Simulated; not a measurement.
# HfS2 (1T monolayer): band gap by G0W0 on PBEsol, part 2 of 2

Wanted: the gap of HfS2 (1T monolayer) with a many-body correction, and the time that it takes.

PBEsol, then G0W0 on it, plane waves, PAW. Known limits of the many-body steps: finite bands, screening cutoff and k mesh; no spin-orbit coupling in G0W0.

So far. Step 2 (Bands along the symmetry lines): Over mesh and path the gap is 1.024 eV, from k = Γ to k = (0.500, 0.000, 0.000). The least direct gap found is 1.941 eV, at k = Γ. The program's warnings for this run: xc potential rough in thin density. Step 3 (The quasiparticle correction): Over all 7 irreducible mesh points the G0W0 gap is 2.209 eV, from k = Γ to k = (0.000, -0.500, 0.000). The PBEsol gap of this run on the mesh is 1.024 eV.

## Step 4: Spin-orbit coupling

This run has two-component orbitals with spin-orbit coupling.

This step: DFT, PBEsol with spin-orbit coupling, plane waves, PAW.

Input file input.yaml:

```yaml
crystal:
  lattice:
    - [3.5756250498, 0.0, 0.0]
    - [-1.7878125249, 3.0965821275, 0.0]
    - [0.0, 0.0, 29.0]
  atoms:
    - { symbol: Hf, position: [0.0, 0.0, 0.5] }
    - { symbol: S, position: [0.3333333333, 0.6666666667, 0.5500600503] }
    - { symbol: S, position: [0.6666666667, 0.3333333333, 0.4499399497] }
  periodic: [true, true, false]
kpoints:
  mp_grid: { grid: [6, 6, 1] }
  band_path:
    path: [[0.0, 0.0, 0.0], [0.5, 0.0, 0.0], [0.3333333333, 0.3333333333, 0.0]]
    npoints: 1
hamiltonian:
  xc: pbesol
scf:
  occupations: { method: fermi_dirac, width: 0.02 }
  n_extra_bands: 10
magnetization:
  noncollinear: true
  spin_orbit: true
output:
  eigenvalues: true
```

The run is started by

```
dft run input.yaml --threads 4 --pin off --max-ram 17510MiB --backend cpu --events-out ev --progress --plain --runs-dir out
```

Numbers of over 12 decimals in the logs are rounded to 6 here.

Output:

```text
[...]
non-collinear run that drives no moment, with spin-orbit: no starting moment large enough to seed its density (crystal.atoms[].spin), no starting occupations that ask for one, no magnetisation constraint and no magnetic field, so the semilocal B_xc is pinned to zero
Crystal: 3 atoms, lattice volume = 321.094 Å³
Basis set: ecut = 420 eV, 6163 PW (Γ)
Bands: 48, of which v1, the nominal top of the filled ones, is band 38 counted from 1 (37 counted from 0)
Symmetry: 12 space group operations + 12 with time reversal
[...]
k-points: 7 of 36
Projection manifold: j_resolved (fully-relativistic pseudo-atomic orbitals)
[...]
SCF iter   1: F=—  HF=-17391.552667 eV  |F-HF|=—  |Δ(HF+E_count)|=         —  Δρ=2.29e-2  dr2=2.51e0  dr2_m=0.00e0 (ungated)  ethr=3.10e-3  |M|=0.00e0 ∫|m|=0.00e0 μB  |m|>n=0.0e0 m-floor=0.0e0 τ_xc=0.0e0  β_m=0.30  ⟨swp⟩=14.3  Hψ=1216  notcnv=0
[...]
SCF iter   8: F=-17390.747935 eV  HF=-17390.747935 eV  |F-HF|=1.09e-8  |Δ(HF+E_count)|=   3.45e-7  Δρ=7.14e-6  dr2=7.08e-8  dr2_m=0.00e0 (ungated)  ethr=2.63e-10  |M|=0.00e0 ∫|m|=0.00e0 μB  |m|>n=0.0e0 m-floor=0.0e0 τ_xc=0.0e0  ⟨swp⟩=21.1  Hψ=1136  notcnv=0
SCF 1 converged in 8 iterations: F = -17390.747935 eV  dr2 = 7.08e-8
[...]
SCF converged after 8 iterations
Magnetization: |M| = 0.0000 μB,  M = (+0.0000, +0.0000, +0.0000) μB
Absolute magnetization: 0.0000 μB (∫|m|)
  site 0: m = (+0.0000, +0.0000, +0.0000) μB, |m| = 0.0000 μB  (R = 1.04 Å)
  site 1: m = (+0.0000, +0.0000, +0.0000) μB, |m| = 0.0000 μB  (R = 1.04 Å)
  site 2: m = (+0.0000, +0.0000, +0.0000) μB, |m| = 0.0000 μB  (R = 1.04 Å)
Free energy (F): -17390.747935 eV
[...]
Internal energy: -17390.747935 eV  (E = F + TS)
E sigma→0 (E₀):  -17390.747935 eV
Fermi energy:    -5.702992 eV
[...]
--- Band table (eV; the first three rows and the last of 7) ---
  k-point 0: bands = [... 34 lower, -6.3087, -6.3087, -6.1721, -6.1721, -4.3239, -4.3239, -4.2896, -4.2896, ... 6 higher]
  k-point 1: bands = [... 34 lower, -6.9286, -6.9286, -6.7943, -6.7943, -4.4593, -4.4593, -3.4836, -3.4836, ... 6 higher]
  k-point 2: bands = [... 34 lower, -7.3884, -7.3884, -7.2076, -7.2076, -5.0173, -5.0173, -2.5484, -2.5484, ... 6 higher]
  k-point 6: bands = [... 34 lower, -8.2615, -8.2615, -8.1476, -8.1476, -3.4965, -3.4965, -2.7849, -2.7849, ... 6 higher]
```

Elapsed: 16 s, on 4 threads of Arm Neoverse N1, shared host; peak memory 1.2 GiB.

This step gave:

```yaml
gap: 0.9602 eV
valence_top_at: Γ
conduction_bottom_at: M
least_direct_gap: 1.848 eV
cell_height: 29.00 Å
thickness_between_outer_atoms: 2.903 Å
ionisation_potential_top_face: 6.172 eV
electron_affinity_top_face: 5.212 eV
```

Over mesh and listed points the gap is 0.960 eV, from k = Γ to k = (0.500, 0.000, 0.000). The least direct gap found is 1.848 eV, at k = Γ. PBEsol+SOC against PBEsol: 0.960 − 1.024 = −0.064 eV, with the same mesh, set of files (read in its fully relativistic form for the spin-orbit run) and cutoff, and both edges at the same k points. The spin-orbit run sees mesh and listed points alone, so its gap is an upper bound: the coupling can move an edge off these points, and the change over the zone, its sign included where it is small, is not known.

## Step 5: The runs together

Each gap is the least one over the points named; times are wall times on shared hosts, not benchmarks. A G0W0 time includes the run's own self-consistent start. Runs with listed points see these and the mesh alone, so an edge that moves elsewhere is missed. Rows marked * are further runs, not shown as steps, whose inputs differ from the G0W0 step on the same start in the columns given; solver thresholds can differ too. Symmetry makes (0.500, 0.000, 0.000) and (0.000, -0.500, 0.000) one point.

```tsv
level	mesh	files, cutoff	bands summed, screening	points	gap (eV)	valence top	conduction bottom	least direct gap (eV)	time
PBEsol	6×6×1	soft_2 PAW, 420 eV	-	mesh and path	1.024	Γ	(0.500, 0.000, 0.000)	1.941	5.1 s
PBEsol+SOC	6×6×1	soft_2 PAW, 420 eV	-	mesh and listed points	0.960	Γ	(0.500, 0.000, 0.000)	1.848	16 s
G0W0@PBEsol*	6×6×1	soft_2 PAW, 420 eV	210, 41 eV	all 7 irreducible mesh points	2.135	Γ	(0.000, -0.500, 0.000)	3.205	65 s
G0W0@PBEsol	6×6×1	soft_2 PAW, 420 eV	492, 75 eV	all 7 irreducible mesh points	2.209	Γ	(0.000, -0.500, 0.000)	3.258	4.8 min
```

## Step 6: Summary of results

- PBEsol gap over mesh and path: 1.024 eV, from k = Γ to k = (0.500, 0.000, 0.000)
- G0W0@PBEsol gap over all 7 irreducible mesh points: 2.209 eV, from k = Γ to k = (0.000, -0.500, 0.000)
- PBEsol+SOC gap over mesh and listed points: 0.960 eV
- GW settings: 6×6×1 mesh, 473 empty bands, screening to 75 eV
- known limits: finite bands, screening cutoff and k mesh; no spin-orbit coupling in G0W0

Over all 7 irreducible mesh points the G0W0 gap is 2.209 eV, from k = Γ to k = (0.000, -0.500, 0.000). The PBEsol gap of this run on the mesh is 1.024 eV. The two states that bound the G0W0 gap lie that far apart at the start, so the correction of the gap is 2.209 − 1.024 = +1.185 eV. The valence state moves by −6.730 − (−6.241) = −0.489 eV and the conduction state by −4.521 − (−5.217) = +0.696 eV, on the run's own scale; with 210 bands the edge states move by −0.203 and +0.908 eV, so the split between the edges depends on the bands and cutoff. Both edges that PBEsol shows over mesh and path lie at k points where levels were corrected. Levels at other points were not corrected, so a lower G0W0 gap elsewhere in the zone is not ruled out. From 210 bands and 41 eV to 492 bands and 75 eV the gap moves by 2.209 − 2.135 = +0.074 eV; bands and screening cutoff rise together, so their parts are not told apart. Two runs can't test a law of convergence, so the limit is not known. PBEsol+SOC against PBEsol: 0.960 − 1.024 = −0.064 eV, with the same mesh, set of files (read in its fully relativistic form for the spin-orbit run) and cutoff, and both edges at the same k points. The spin-orbit run sees mesh and listed points alone, so its gap is an upper bound: the coupling can move an edge off these points, and the change over the zone, its sign included where it is small, is not known. What spin-orbit coupling does to the G0W0 levels was not computed, so no sum with the G0W0 gap is formed. The G0W0 runs are scalar-relativistic. No pair of G0W0 runs that differ in the mesh alone is shown (6×6×1 is a supercell whose nearest images lie 21 Å apart), so the error from the mesh is not known here. G0W0 is shown with one set of atomic data (soft_2 PAW), so the error from the files is not known here.

[Paths, hosts, dates, memory and timing lines, banners, echoed tables and standing remarks are left out of the program output.]

[Logs are printed without paths, hosts, clocks, repeated set-up lines and the standing remarks that a program may print on its own settings, such as how far it seeks lower states.]

[Runs of the session that timed out or met a known fault of the program may be left out.]

[Cells called generated may have been cut or substituted from an entry of the Crystallography Open Database or the Materials Project.]

[Hosts, paths, dates, database ids (printed as entryN), source tags and the programs' standing remarks are cut or masked in the printed files.]
